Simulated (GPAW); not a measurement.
# H2 in line between two Na chains: current against bias, fitted and tested on a withheld row

System: H2 in line between two Na chains, 12 Na and 2 H in the cell. Cell as run: a = 9.000, b = 9.000, c = 40.741 Å, angles 90.0, 90.0, 90.0°, 14 atoms. From the study “H2 in line between two Na chains: converging a transmission”.

Method: GPAW LCAO, PAW setups; Landauer transmission from Green's functions with principal layers (ASE), zero bias; GPAW LCAO, PAW setups; Landauer transmission from Green's functions with principal layers (ASE), zero bias (GPAW 26.7.0). Settings shared by all rows: DZP basis, LDA, grid spacing 0.2 Å, smearing width 0.1 eV, energies (-2, 2, 0.05) eV, broadening 0.0001 eV, 1×1×2 SCF mesh, 9 k-points along the leads, period 13.2 Å, temperature 77 K. The geometry was built from estimated bond lengths and not relaxed, so the numbers describe this model structure. The currents use the zero-bias T(E) throughout, which holds only while the bias is small against the distance to the nearest feature.

Current through one cell, from the zero-bias transmission. not self-consistent under bias; the bias window is split evenly.

Results; the value marked ? is withheld:

```csv
bias (V),current (μA)
0.1,5.31
0.2,10.58
0.5,25.95
1,49.65
1.5,?
2,86.25
```

Fit the rows given and predict the current at bias = 1.5 V.

**Law.** With a transmission fixed at zero bias and a window split evenly, the current is odd in the bias: the first term is the conductance and the next ones follow the change of the transmission across the window. In symbols, I = c1 V + c3 V³ + c5 V⁵, with current in μA.

**Fit.** Least squares on 5 rows gives c1 = 52.8046, c3 = -3.4059 and c5 = 0.24651.

```csv
bias (V),computed,fit,computed − fit
0.1,5.31,5.277,0.033
0.2,10.58,10.534,0.046
0.5,25.95,25.984,-0.034
1,49.65,49.645,0.005
2,86.25,86.250,0.000
```

In this fit the linear term is a conductance of 0.682 G₀ (G₀ = 77.48 μS).

**Prediction.** At bias = 1.5 V the law predicts 69.584 μA. The computed value is 72.41 μA, 2.826 above the prediction (4.1 % of it). The row lies between fitted rows, so this is an interpolation. The miss is 95 times the rms residual of the fit, 0.030.

So the prediction fails: the law follows the fitted rows but not this one.

The run (GPAW, transmission, LDA, LCAO, Na6H, 14 atoms, k-mesh 1×1×2, basis dzp, transverse mesh 1×1) took 67 s on 1 thread of Arm Neoverse V1, shared host.

[Logs are printed without paths, hosts, clocks, repeated set-up lines and the standing remarks that a program may print on its own settings, such as how far it seeks lower states.]

[Hosts, paths, dates, database ids (printed as entryN), source tags and the programs' standing remarks are cut or masked in the printed files.]
